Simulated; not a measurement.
## Pt(110): dipole of the cell against applied field, fitted and tested on a withheld row

System: Pt(110), 7 Pt in the cell. Cell as run: a = 3.920, b = 2.772, c = 26.316 Å, angles 90.0, 90.0, 90.0°, 7 atoms. From the study “How Pt(110) screens a field”.

Method: plane-wave DFT, LDA, built-in PAW; screening of a field by a metal slab. The program's warnings: xc potential rough in thin density. The atoms are held at bulk positions with the tabulated experimental lattice constant.

Results; the value marked ? is withheld:

| applied field (V/Å) | dipole of the cell (e·Å) |
| --- | --- |
| -0.2 | -0.1338 |
| -0.1 | -0.0669 |
| -0.05 | -0.0334 |
| 0 | 0.0000 |
| 0.05 | 0.0334 |
| 0.1 | ? |
| 0.2 | 0.1338 |
| 0.4 | 0.2677 |

Q: Choose a law, fit it, and give the withheld dipole of the cell (applied field = 0.1 V/Å).

**Law.** In a weak field the induced dipole is proportional to the field, so the points should lie on a straight line whose intercept is the permanent dipole. In symbols, p = c0 + c1 F, with dipole of the cell in e·Å.

**Fit.** Least squares on 7 rows: the means are 0.0428571 for F and 0.0286857 for the value; the sums about the means are Sxx = 0.242143 and Sxy = 0.162024. So c1 = Sxy/Sxx = 0.669127 and c0 = 0.0286857 − c1 × 0.0428571 = 8.8496e-6.

| applied field (V/Å) | computed | fit | computed − fit |
| --- | --- | --- | --- |
| -0.2 | -0.1338 | -0.13382 | 0.00002 |
| -0.1 | -0.0669 | -0.06690 | 0.00000 |
| -0.05 | -0.0334 | -0.03345 | 0.00005 |
| 0 | 0.0000 | 0.00001 | -0.00001 |
| 0.05 | 0.0334 | 0.03347 | -0.00007 |
| 0.2 | 0.1338 | 0.13383 | -0.00003 |
| 0.4 | 0.2677 | 0.26766 | 0.00004 |

The slope, 0.669 e Å²/V, is the response of the cell; times 14.40 eV Å it is a polarisability volume α of 9.64 Å³. Over the cell's area of 10.87 Å², 4πα/A = 11.1 Å, which in a slab model is d (1 − 1/ε).

**Prediction.** At applied field = 0.1 V/Å the law predicts 0.06692 e·Å. The computed value is 0.0669 e·Å, within one unit of its last digit of the prediction. The row lies between fitted rows, so this is an interpolation. The miss is of the size of the rounding of the printed values.

Measured cost of this study's runs, whether or not they are used above (SCF, LDA, Pt, 7 atoms, k-mesh 14×18×1, cutoff 420 eV): 8 runs, 31 to 37 s each, on 4 threads of Intel Xeon 6975P-C (Granite Rapids), shared host.

[Hosts, paths, dates, database ids (printed as entryN), source tags and the programs' standing remarks are cut or masked in the printed files.]

[Maps of the electrostatic potential energy from the program leave out the sawtooth potential of an applied field or a dipole correction, so their vacuum need not be flat; planar profiles and work functions include it.]
